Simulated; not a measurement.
# Amorphous SiO: valence band and core levels, part 5 of 7

Wanted: XPS lines and valence band of amorphous SiO, from a random start taken through short hot and cool dynamics.

DFT, LDA, plane-wave PAW, scalar-relativistic; PAW set soft_1.

So far. Step 5 (Dynamics at 300 K): Beyond half the shortest lattice vector, 4.0 Å, g(r) counts periodic images.

### Step 6. Relaxing the atoms

The quenched cell is relaxed to a local minimum.

Input file input.yaml:

```yaml
crystal:
  lattice:
    - [7.9933902033, 0.0, 0.0]
    - [0.0, 7.9933902033, 0.0]
    - [0.0, 0.0, 7.9933902033]
  atoms:
    - { symbol: Si, position: [0.0964731967, 0.9696752332, 0.8774008586] }
    - { symbol: Si, position: [0.6525432202, 0.1581499697, 0.4763775276] }
    - { symbol: Si, position: [0.5929345971, 0.3341071865, 0.7166000207] }
    - { symbol: Si, position: [0.001612541, 0.7171542394, -0.357534638] }
    - { symbol: Si, position: [0.6137655217, 0.7032100531, 0.7067744948] }
    - { symbol: Si, position: [0.9549236136, 0.3992207987, -0.3901564577] }
    - { symbol: Si, position: [1.1243477569, 1.0341232369, 0.1778076189] }
    - { symbol: Si, position: [1.2079098504, 0.2492556111, 0.3622817307] }
    - { symbol: Si, position: [0.4910603911, 0.9209739066, 0.5280415036] }
    - { symbol: Si, position: [0.8486746358, 1.0045973456, 0.2154153993] }
    - { symbol: Si, position: [0.3584895611, 0.9139794479, 0.0756337782] }
    - { symbol: Si, position: [0.640377058, 0.6914431538, 1.1115862295] }
    - { symbol: Si, position: [0.645353804, 0.1903545716, 0.0622435013] }
    - { symbol: Si, position: [1.2974220836, 1.1194259574, 0.6175703771] }
    - { symbol: Si, position: [0.5589912885, 0.33962693, 0.2770574681] }
    - { symbol: O, position: [1.1188343774, 1.0991484439, 0.7182329691] }
    - { symbol: O, position: [1.4128209214, 1.244137322, 0.7293898767] }
    - { symbol: O, position: [0.447582015, 0.7430575292, 0.1357254762] }
    - { symbol: O, position: [0.6460795608, 0.5167471296, 0.2180558648] }
    - { symbol: O, position: [1.0569190374, 0.3778512382, -0.5656857201] }
    - { symbol: O, position: [0.6768207942, 1.3001768532, -0.1001768386] }
    - { symbol: O, position: [1.3610423833, 0.3727288523, 0.2935224235] }
    - { symbol: O, position: [0.2700364, 0.8658779954, 0.8885776144] }
    - { symbol: O, position: [0.5073228614, 1.0440053479, 0.0166044935] }
    - { symbol: O, position: [0.8432239627, 0.0993826438, 0.4028638511] }
    - { symbol: O, position: [0.6610810453, 0.6944604827, 0.913160848] }
    - { symbol: O, position: [0.794915064, 0.6774002947, 0.6074862872] }
    - { symbol: O, position: [0.7682120018, 0.8156724354, 0.2055023837] }
    - { symbol: O, position: [0.5261957869, 0.5288657406, 0.6798671505] }
    - { symbol: O, position: [0.9634585789, 0.8286803867, -0.1926938841] }
kpoints:
  mp_grid: { grid: [2, 2, 2] }
scf:
  occupations: { method: fermi_dirac, width: 0.03 }
  n_extra_bands: 23
hamiltonian:
  xc: lda
  pseudopotentials: { kind: paw, paw: { folder: soft_1 }, xc_functional: pbe }
output:
  forces: true
relax:
  f_tol: 0.05
  max_steps: 60
```

On the command line:

```bash
$ dft run input.yaml --threads 8 --pin off --max-ram 23552MiB --backend cpu --events-out ev --progress --plain --runs-dir out
```

Numbers of over 12 decimals in the logs are rounded to 6 here.

Log:

```text
[...]
Crystal: 30 atoms, lattice volume = 510.732 Å³
Basis set: ecut = 420 eV, 9939 PW (Γ)
Bands: 98, of which v1, the nominal top of the filled ones, is band 75 counted from 1 (74 counted from 0)
Symmetry: 1 space group operations
[...]
k-points: 8
[...]
SCF iter   1: F=—  HF=-17481.812426 eV  |F-HF|=—  |Δ(HF+E_count)|=         —  Δρ=7.00e-2  dr2=3.98e1  ethr=3.10e-3  ⟨swp⟩=8.2  Hψ=4419  notcnv=0  defer=73
[...]
SCF iter  11: F=-17469.937309 eV  HF=-17469.937306 eV  |F-HF|=2.46e-6  |Δ(HF+E_count)|=   1.11e-5  Δρ=2.12e-5  dr2=2.79e-6  ethr=1.33e-8  ⟨swp⟩=2.0  Hψ=2647  notcnv=0
SCF 1 converged in 11 iterations: F = -17469.937309 eV  dr2 = 2.79e-6
[...]
relax step   1: F+E_penalty+E_count = -17469.93730881 eV  Δ(F+E_penalty+E_count) = +0.000e0 eV  max|allowed force component| = 2.648e0 eV/Å  Δτ_max = 0.0000 Å  (11 SCF iters, dr2 threshold 6.25e-5 eV, accepted)
[...]
SCF iter   6: F=-17470.687308 eV  HF=-17470.687305 eV  |F-HF|=3.00e-6  |Δ(HF+E_count)|=   3.76e-5  Δρ=6.08e-5  dr2=2.24e-5  ethr=6.67e-8  ⟨swp⟩=3.0  Hψ=3220  notcnv=0
SCF 2 converged in 6 iterations: F = -17470.687308 eV  dr2 = 2.24e-5
[...]
relax step   2: F+E_penalty+E_count = -17470.68730833 eV  Δ(F+E_penalty+E_count) = -7.500e-1 eV  max|allowed force component| = 1.562e0 eV/Å  Δτ_max = 0.1344 Å  (6 SCF iters, dr2 threshold 1.00e-4 eV, accepted)
SCF iter   1: F=—  HF=-17471.189246 eV  |F-HF|=—  |Δ(HF+E_count)|=         —  Δρ=1.01e-2  dr2=4.14e-1  ethr=2.55e-3  ⟨swp⟩=5.4  Hψ=2392  notcnv=0  defer=44
[...]
SCF iter   6: F=-17471.069802 eV  HF=-17471.069819 eV  |F-HF|=1.73e-5  |Δ(HF+E_count)|=   2.17e-5  Δρ=8.79e-5  dr2=4.70e-5  ethr=6.67e-8  ⟨swp⟩=3.0  Hψ=3247  notcnv=0
SCF 3 converged in 6 iterations: F = -17471.069802 eV  dr2 = 4.70e-5
[...]
relax step   3: F+E_penalty+E_count = -17471.06980185 eV  Δ(F+E_penalty+E_count) = -3.825e-1 eV  max|allowed force component| = 5.095e-1 eV/Å  Δτ_max = 0.1747 Å  (6 SCF iters, dr2 threshold 1.00e-4 eV, accepted)
[... from here on, the SCF cycles and remarks between the steps are left out ...]
relax step   4: F+E_penalty+E_count = -17471.15401246 eV  Δ(F+E_penalty+E_count) = -8.421e-2 eV  max|allowed force component| = 4.223e-1 eV/Å  Δτ_max = 0.2000 Å  (6 SCF iters, dr2 threshold 2.76e-5 eV, accepted)
relax step   5: F+E_penalty+E_count = -17471.22011617 eV  Δ(F+E_penalty+E_count) = -6.610e-2 eV  max|allowed force component| = 3.786e-1 eV/Å  Δτ_max = 0.1200 Å  (6 SCF iters, dr2 threshold 1.90e-5 eV, accepted)
relax step   6: F+E_penalty+E_count = -17471.27303331 eV  Δ(F+E_penalty+E_count) = -5.292e-2 eV  max|allowed force component| = 4.527e-1 eV/Å  Δτ_max = 0.2000 Å  (6 SCF iters, dr2 threshold 9.85e-5 eV, accepted)
relax step   7: F+E_penalty+E_count = -17471.31909189 eV  Δ(F+E_penalty+E_count) = -4.606e-2 eV  max|allowed force component| = 2.669e-1 eV/Å  Δτ_max = 0.0554 Å  (5 SCF iters, dr2 threshold 1.00e-4 eV, accepted)
relax step   8: F+E_penalty+E_count = -17471.35808979 eV  Δ(F+E_penalty+E_count) = -3.900e-2 eV  max|allowed force component| = 1.732e-1 eV/Å  Δτ_max = 0.1973 Å  (7 SCF iters, dr2 threshold 2.48e-5 eV, accepted)
relax step   9: F+E_penalty+E_count = -17471.37265781 eV  Δ(F+E_penalty+E_count) = -1.457e-2 eV  max|allowed force component| = 1.636e-1 eV/Å  Δτ_max = 0.0558 Å  (5 SCF iters, dr2 threshold 1.04e-5 eV, accepted)
relax step  10: F+E_penalty+E_count = -17471.30800700 eV  Δ(F+E_penalty+E_count) = +6.465e-2 eV  max|allowed force component| = 4.852e-1 eV/Å  Δτ_max = 0.1750 Å  (7 SCF iters, dr2 threshold 1.13e-5 eV, rejected (line search))
relax step  11: F+E_penalty+E_count = -17471.38059817 eV  Δ(F+E_penalty+E_count) = -7.940e-3 eV  max|allowed force component| = 6.625e-2 eV/Å  Δτ_max = 0.0415 Å  (9 SCF iters, accepted)
relax step  12: F+E_penalty+E_count = -17471.37077285 eV  Δ(F+E_penalty+E_count) = +9.825e-3 eV  max|allowed force component| = 1.598e-1 eV/Å  Δτ_max = 0.1000 Å  (9 SCF iters, rejected (line search))
SCF iter   1: F=—  HF=-17471.392849 eV  |F-HF|=—  |Δ(HF+E_count)|=         —  Δρ=2.83e-3  dr2=3.87e-2  ethr=2.39e-4  ⟨swp⟩=4.9  Hψ=1764  notcnv=0  defer=130
[...]
SCF iter   8: F=-17471.382779 eV  HF=-17471.382779 eV  |F-HF|=8.38e-8  |Δ(HF+E_count)|=   2.32e-7  Δρ=2.95e-6  dr2=8.44e-8  ethr=6.67e-11  ⟨swp⟩=3.2  Hψ=3173  notcnv=0
SCF 13 converged in 8 iterations: F = -17471.382779 eV  dr2 = 8.44e-8
relax step  13: F+E_penalty+E_count = -17471.38277873 eV  Δ(F+E_penalty+E_count) = -2.181e-3 eV  max|allowed force component| = 4.332e-2 eV/Å  Δτ_max = 0.0265 Å  (8 SCF iters, accepted)
SCF converged after 8 iterations
Free energy (F): -17471.382779 eV
[...]
Internal energy: -17471.382779 eV  (E = F + TS)
E sigma→0 (E₀):  -17471.382779 eV
Entropy (-TS):   -0.000000 eV (-0.000 meV/atom)
Fermi energy:    4.486504 eV
[...]
--- Forces (eV/Å), atoms counted from 1 ---
  atom   1  Si     0.00972392    -0.00661277     0.01698329
  atom   2  Si    -0.02059176    -0.01843887     0.00649392
  atom   3  Si    -0.02001930    -0.03873046     0.01634570
  atom   4  Si    -0.00466307    -0.00211466    -0.01054053
  atom   5  Si     0.00532215     0.02362621     0.02529509
  atom   6  Si    -0.00903175     0.01585333    -0.00955208
  atom   7  Si     0.00675302    -0.00584642    -0.00452199
  atom   8  Si    -0.02427557    -0.00975571     0.00462706
  atom   9  Si     0.00959718    -0.00043153    -0.01409758
  atom  10  Si    -0.02214184    -0.02205659    -0.00612475
  atom  11  Si    -0.02454184     0.04332483    -0.01267810
  atom  12  Si     0.01962813     0.00741181    -0.01753667
  atom  13  Si    -0.01334675     0.00108649    -0.00541300
  atom  14  Si     0.02410397     0.00998102     0.00542833
  atom  15  Si     0.03194230     0.00802966    -0.01096984
  atom  16  O     -0.00617450    -0.02172395     0.01159113
  atom  17  O      0.03469247     0.00988538    -0.00018398
  atom  18  O      0.00418421    -0.00440238    -0.00391535
  atom  19  O     -0.00083850     0.00013241    -0.00917649
  atom  20  O      0.00359210    -0.00017246     0.00408793
  atom  21  O     -0.00304803     0.02489496    -0.01804003
  atom  22  O      0.00613692     0.01327450    -0.00249103
  atom  23  O     -0.00865845    -0.00363058     0.00459222
  atom  24  O     -0.00386652    -0.03773893     0.01058645
  atom  25  O      0.00975609     0.00447099     0.01264498
  atom  26  O     -0.01520725    -0.03250828     0.02236481
  atom  27  O     -0.00956654    -0.00252832    -0.00653178
  atom  28  O      0.01208049     0.01521959    -0.00518779
  atom  29  O      0.00790819     0.02288670    -0.01124895
  atom  30  O      0.00054613     0.00675725     0.00712951
  max |Σ_I F_I| component: 1.43e-4 eV/Å
--- Relaxed structure (13 steps of the walk, 11 accepted, 0 SCFs on fresh bases) ---
  F+E_penalty+E_count = -17471.38277873 eV   max|allowed force component| = 4.332e-2 eV/Å
  atoms:
    - { symbol: Si, position: [0.093114, 1.019952, 0.877509] }
    - { symbol: Si, position: [0.635197, 0.138469, 0.478783] }
    - { symbol: Si, position: [0.602279, 0.308799, 0.711619] }
    - { symbol: Si, position: [-0.00977903, 0.726574, -0.303801] }
    - { symbol: Si, position: [0.622385, 0.697870, 0.707014] }
    - { symbol: Si, position: [0.981630, 0.333746, -0.360961] }
    - { symbol: Si, position: [1.121679, 1.059458, 0.166488] }
    - { symbol: Si, position: [1.219120, 0.251999, 0.364242] }
    - { symbol: Si, position: [0.463402, 0.889246, 0.525775] }
    - { symbol: Si, position: [0.842934, 1.001330, 0.213274] }
    - { symbol: Si, position: [0.351132, 0.915919, 0.061048] }
    - { symbol: Si, position: [0.626565, 0.691223, 1.110583] }
    - { symbol: Si, position: [0.656138, 0.172408, 0.059209] }
    - { symbol: Si, position: [1.317249, 1.117490, 0.610740] }
    - { symbol: Si, position: [0.555703, 0.343693, 0.264776] }
    - { symbol: O, position: [1.114267, 1.146827, 0.705714] }
    - { symbol: O, position: [1.405724, 1.250343, 0.741885] }
    - { symbol: O, position: [0.429537, 0.742687, 0.127179] }
    - { symbol: O, position: [0.646108, 0.522224, 0.220493] }
    - { symbol: O, position: [1.066704, 0.359597, -0.544322] }
    - { symbol: O, position: [0.704411, 1.269330, -0.114530] }
    - { symbol: O, position: [1.352692, 0.377500, 0.274384] }
    - { symbol: O, position: [0.263206, 0.900956, 0.873716] }
    - { symbol: O, position: [0.507146, 1.038264, 0.025035] }
    - { symbol: O, position: [0.820710, 0.073238, 0.406541] }
    - { symbol: O, position: [0.662343, 0.686731, 0.910883] }
    - { symbol: O, position: [0.806550, 0.706200, 0.613763] }
    - { symbol: O, position: [0.762969, 0.815270, 0.194583] }
    - { symbol: O, position: [0.571764, 0.504028, 0.666096] }
    - { symbol: O, position: [0.946545, 0.892123, -0.180187] }
```

Wall time 32 s (8 threads of Intel Xeon 6975P-C (Granite Rapids), shared host); peak memory 2 GiB; 3.8 min of CPU time.

Relaxation path:

| step | energy less that of the first step (eV) | largest force component (eV/Å) |
| --- | --- | --- |
| 1 | 0.0000 | 2.6484 |
| 2 | -0.7500 | 1.5620 |
| 3 | -1.1325 | 0.5095 |
| 4 | -1.2167 | 0.4223 |
| 5 | -1.2828 | 0.3786 |
| 6 | -1.3357 | 0.4527 |
| 7 | -1.3818 | 0.2669 |
| 8 | -1.4208 | 0.1732 |
| 9 | -1.4353 | 0.1636 |
| 10 | -1.3707 | 0.4852 |
| 11 | -1.4433 | 0.0662 |
| 12 | -1.4335 | 0.1598 |
| 13 | -1.4455 | 0.0433 |

Relaxation steps 10, 12 were tried and not accepted.

The atoms that moved most (Å):

| atom | dx | dy | dz | length |
| --- | --- | --- | --- | --- |
| Si6 | 0.213 | -0.523 | 0.233 | 0.612 |
| O30 | -0.135 | 0.507 | 0.100 | 0.534 |
| Si4 | -0.091 | 0.075 | 0.430 | 0.445 |
| O29 | 0.364 | -0.199 | -0.110 | 0.429 |
| Si1 | -0.027 | 0.402 | 0.001 | 0.403 |
| O16 | -0.037 | 0.381 | -0.100 | 0.396 |
| O21 | 0.221 | -0.247 | -0.115 | 0.350 |
| Si9 | -0.221 | -0.254 | -0.018 | 0.337 |

The relaxed structure:

```cif
data_structure
_symmetry_space_group_name_H-M 'P 1'
_symmetry_Int_Tables_number 1
_cell_length_a 7.9934
_cell_length_b 7.9934
_cell_length_c 7.9934
_cell_angle_alpha 90.000
_cell_angle_beta 90.000
_cell_angle_gamma 90.000
_cell_volume 510.73
loop_
_atom_site_label
_atom_site_type_symbol
_atom_site_fract_x
_atom_site_fract_y
_atom_site_fract_z
_atom_site_occupancy
Si1 Si 0.09311 0.01995 0.87751 1
Si2 Si 0.63520 0.13847 0.47878 1
Si3 Si 0.60228 0.30880 0.71162 1
Si4 Si 0.99022 0.72657 0.69620 1
Si5 Si 0.62238 0.69787 0.70701 1
Si6 Si 0.98163 0.33375 0.63904 1
Si7 Si 0.12168 0.05946 0.16649 1
Si8 Si 0.21912 0.25200 0.36424 1
Si9 Si 0.46340 0.88925 0.52578 1
Si10 Si 0.84293 0.00133 0.21327 1
Si11 Si 0.35113 0.91592 0.06105 1
Si12 Si 0.62657 0.69122 0.11058 1
Si13 Si 0.65614 0.17241 0.05921 1
Si14 Si 0.31725 0.11749 0.61074 1
Si15 Si 0.55570 0.34369 0.26478 1
O16 O 0.11427 0.14683 0.70571 1
O17 O 0.40572 0.25034 0.74188 1
O18 O 0.42954 0.74269 0.12718 1
O19 O 0.64611 0.52222 0.22049 1
O20 O 0.06670 0.35960 0.45568 1
O21 O 0.70441 0.26933 0.88547 1
O22 O 0.35269 0.37750 0.27438 1
O23 O 0.26321 0.90096 0.87372 1
O24 O 0.50715 0.03826 0.02504 1
O25 O 0.82071 0.07324 0.40654 1
O26 O 0.66234 0.68673 0.91088 1
O27 O 0.80655 0.70620 0.61376 1
O28 O 0.76297 0.81527 0.19458 1
O29 O 0.57176 0.50403 0.66610 1
O30 O 0.94655 0.89212 0.81981 1
```

Numbers from this step:

| Item | Value |
| --- | --- |
| free energy | -17471.3828 eV |
| Fermi energy | 4.487 eV |
| gap by band count | 0.9293 eV |

The relaxation ends 48 meV an atom lower, with a largest force component of 0.043 eV/Å.

### Step 7. Valence states

First the ground state, then the DOS by atom and shell, which the cross sections turn into spectra.

Input file input.yaml:

```yaml
crystal:
  lattice:
    - [7.9933902033, 0.0, 0.0]
    - [0.0, 7.9933902033, 0.0]
    - [0.0, 0.0, 7.9933902033]
  atoms:
    - { symbol: Si, position: [0.0931144354, 1.0199517214, 0.8775091358] }
    - { symbol: Si, position: [0.6351969338, 0.1384688357, 0.4787834596] }
    - { symbol: Si, position: [0.6022791425, 0.3087985798, 0.7116192302] }
    - { symbol: Si, position: [-0.0097790304, 0.7265737396, -0.3038008141] }
    - { symbol: Si, position: [0.6223845534, 0.6978701306, 0.7070141579] }
    - { symbol: Si, position: [0.9816297923, 0.333745865, -0.3609612094] }
    - { symbol: Si, position: [1.1216792586, 1.0594576109, 0.1664880721] }
    - { symbol: Si, position: [1.2191203832, 0.2519993666, 0.364242443] }
    - { symbol: Si, position: [0.4634019006, 0.8892456078, 0.5257750185] }
    - { symbol: Si, position: [0.8429337656, 1.0013297848, 0.2132736129] }
    - { symbol: Si, position: [0.3511317853, 0.9159189773, 0.0610477873] }
    - { symbol: Si, position: [0.626565064, 0.6912228109, 1.1105828573] }
    - { symbol: Si, position: [0.6561377693, 0.1724078229, 0.0592092223] }
    - { symbol: Si, position: [1.3172490192, 1.1174902407, 0.6107403748] }
    - { symbol: Si, position: [0.5557026504, 0.3436929614, 0.2647764265] }
    - { symbol: O, position: [1.1142668549, 1.1468265507, 0.7057135597] }
    - { symbol: O, position: [1.4057236746, 1.2503431745, 0.7418848333] }
    - { symbol: O, position: [0.4295371613, 0.7426870797, 0.1271789758] }
    - { symbol: O, position: [0.6461081462, 0.5222244112, 0.2204930204] }
    - { symbol: O, position: [1.0667043673, 0.3595966874, -0.544322377] }
    - { symbol: O, position: [0.7044112067, 1.2693296788, -0.1145297178] }
    - { symbol: O, position: [1.3526916018, 0.3774996527, 0.2743841807] }
    - { symbol: O, position: [0.2632060415, 0.9009560925, 0.8737156205] }
    - { symbol: O, position: [0.5071460405, 1.0382644405, 0.0250350448] }
    - { symbol: O, position: [0.8207102945, 0.0732377306, 0.4065414487] }
    - { symbol: O, position: [0.6623430024, 0.6867311349, 0.9108832609] }
    - { symbol: O, position: [0.8065497401, 0.7061995393, 0.6137626845] }
    - { symbol: O, position: [0.7629691024, 0.8152698563, 0.194583252] }
    - { symbol: O, position: [0.5717638104, 0.5040276255, 0.6660957029] }
    - { symbol: O, position: [0.9465454426, 0.8921226272, -0.1801870556] }
kpoints:
  mp_grid: { grid: [2, 2, 2] }
scf:
  occupations: { method: fermi_dirac, width: 0.03 }
  n_extra_bands: 25
hamiltonian:
  xc: lda
  pseudopotentials: { kind: paw, paw: { folder: soft_1 }, xc_functional: pbe }
output:
  forces: true
  stress: true
  dos:
    projected:
      site_lists:
        Si: [0, 1, 2, 3, 4, 5, 6, 7, 8, 9, 10, 11, 12, 13, 14]
        O: [15, 16, 17, 18, 19, 20, 21, 22, 23, 24, 25, 26, 27, 28, 29]
    de: 0.05
    e_range: [-30, 12]
    method: { smearing: { sigma: 0.15, scheme: gaussian } }
  write_density: true
  write_potential: true
  elf: true
  volumetric_format: npy
```

Log:

```text
[...]
Crystal: 30 atoms, lattice volume = 510.732 Å³
Basis set: ecut = 420 eV, 9939 PW (Γ)
Bands: 100, of which v1, the nominal top of the filled ones, is band 75 counted from 1 (74 counted from 0)
Symmetry: 1 space group operations
[...]
k-points: 8
[...]
SCF iter   1: F=—  HF=-17483.201154 eV  |F-HF|=—  |Δ(HF+E_count)|=         —  Δρ=6.95e-2  dr2=3.85e1  ethr=3.10e-3  ⟨swp⟩=8.2  Hψ=4510  notcnv=0  defer=68
[...]
SCF iter  13: F=-17471.382779 eV  HF=-17471.382779 eV  |F-HF|=2.36e-8  |Δ(HF+E_count)|=   8.31e-8  Δρ=1.64e-6  dr2=2.56e-8  ethr=6.67e-11  ⟨swp⟩=22.6  Hψ=8097  notcnv=0
SCF 1 converged in 13 iterations: F = -17471.382779 eV  dr2 = 2.56e-8
[...]
SCF converged after 13 iterations
Free energy (F): -17471.382779 eV
[...]
Internal energy: -17471.382779 eV  (E = F + TS)
E sigma→0 (E₀):  -17471.382779 eV
Entropy (-TS):   -0.000000 eV (-0.000 meV/atom)
Fermi energy:    4.486486 eV
[...]
--- Forces (eV/Å), atoms counted from 1 ---
  atom   1  Si     0.00970002    -0.00663979     0.01696582
  atom   2  Si    -0.02058324    -0.01845475     0.00649315
  atom   3  Si    -0.01996875    -0.03878813     0.01638784
  atom   4  Si    -0.00460609    -0.00209551    -0.01049617
  atom   5  Si     0.00530290     0.02368624     0.02535012
  atom   6  Si    -0.00902611     0.01586754    -0.00960149
  atom   7  Si     0.00675078    -0.00584486    -0.00451312
  atom   8  Si    -0.02431033    -0.00974082     0.00464415
  atom   9  Si     0.00960551    -0.00042551    -0.01408839
  atom  10  Si    -0.02214097    -0.02207215    -0.00613339
  atom  11  Si    -0.02454726     0.04333905    -0.01269030
  atom  12  Si     0.01966996     0.00743909    -0.01755369
  atom  13  Si    -0.01333547     0.00110560    -0.00544477
  atom  14  Si     0.02409424     0.00995757     0.00541466
  atom  15  Si     0.03193942     0.00802452    -0.01098222
  atom  16  O     -0.00615492    -0.02174643     0.01160748
  atom  17  O      0.03468708     0.00990416    -0.00016481
  atom  18  O      0.00416412    -0.00441687    -0.00390852
  atom  19  O     -0.00084378     0.00013030    -0.00917518
  atom  20  O      0.00360047    -0.00020454     0.00410912
  atom  21  O     -0.00308712     0.02488624    -0.01803812
  atom  22  O      0.00614943     0.01327615    -0.00249503
  atom  23  O     -0.00867129    -0.00362950     0.00460020
  atom  24  O     -0.00386808    -0.03772550     0.01058427
  atom  25  O      0.00975700     0.00446673     0.01265527
  atom  26  O     -0.01523301    -0.03250658     0.02236580
  atom  27  O     -0.00955214    -0.00254684    -0.00658284
  atom  28  O      0.01207494     0.01522612    -0.00518320
  atom  29  O      0.00787426     0.02287116    -0.01125689
  atom  30  O      0.00057927     0.00677696     0.00713576
  max |Σ_I F_I| component: 1.20e-4 eV/Å
--- Stress (GPa, compression-positive) ---
        1.428328       1.684532      -1.024977
        1.684532      -0.656687       2.055941
       -1.024977       2.055941      -0.417710
  P = ⅓ Tr σ = 0.1180 GPa (1.180 kbar)
--- Band table (eV; the first three rows and the last of 8) ---
  k-point 0: bands = [... 71 lower, 2.4202, 2.9817, 3.3192, 3.8244, 5.1741, 5.5849, 5.8794, 6.1890, ... 21 higher]
  k-point 1: bands = [... 71 lower, 2.5829, 2.7913, 3.4628, 3.9231, 5.1325, 5.5702, 5.7581, 5.9969, ... 21 higher]
  k-point 2: bands = [... 71 lower, 2.8085, 2.9574, 3.1843, 3.8255, 5.0019, 5.4789, 5.8341, 6.2261, ... 21 higher]
  k-point 7: bands = [... 71 lower, 2.6678, 2.8684, 3.5666, 3.7945, 5.1723, 5.4662, 5.7512, 6.0556, ... 21 higher]
```

Wall time 6.4 s (8 threads); peak memory 2 GiB.

This step gave:

```yaml
fermi_energy: 4.486 eV
pressure: 0.1180 GPa
gap_on_the_k_mesh: 0.9293 eV
zero_of_energy: valence-band maximum
share_of_occupied_states_in_no_projected_shell: 0.0137 of the occupied states in the window
```

(Part 5 of 7 ends here.)

[Logs are printed without paths, hosts, clocks, repeated set-up lines and the standing remarks that a program may print on its own settings, such as how far it seeks lower states.]

[Hosts, paths, dates, database ids (printed as entryN), source tags and the programs' standing remarks are cut or masked in the printed files.]

[Maps of the electrostatic potential energy from the program leave out the sawtooth potential of an applied field or a dipole correction, so their vacuum need not be flat; work functions include it.]
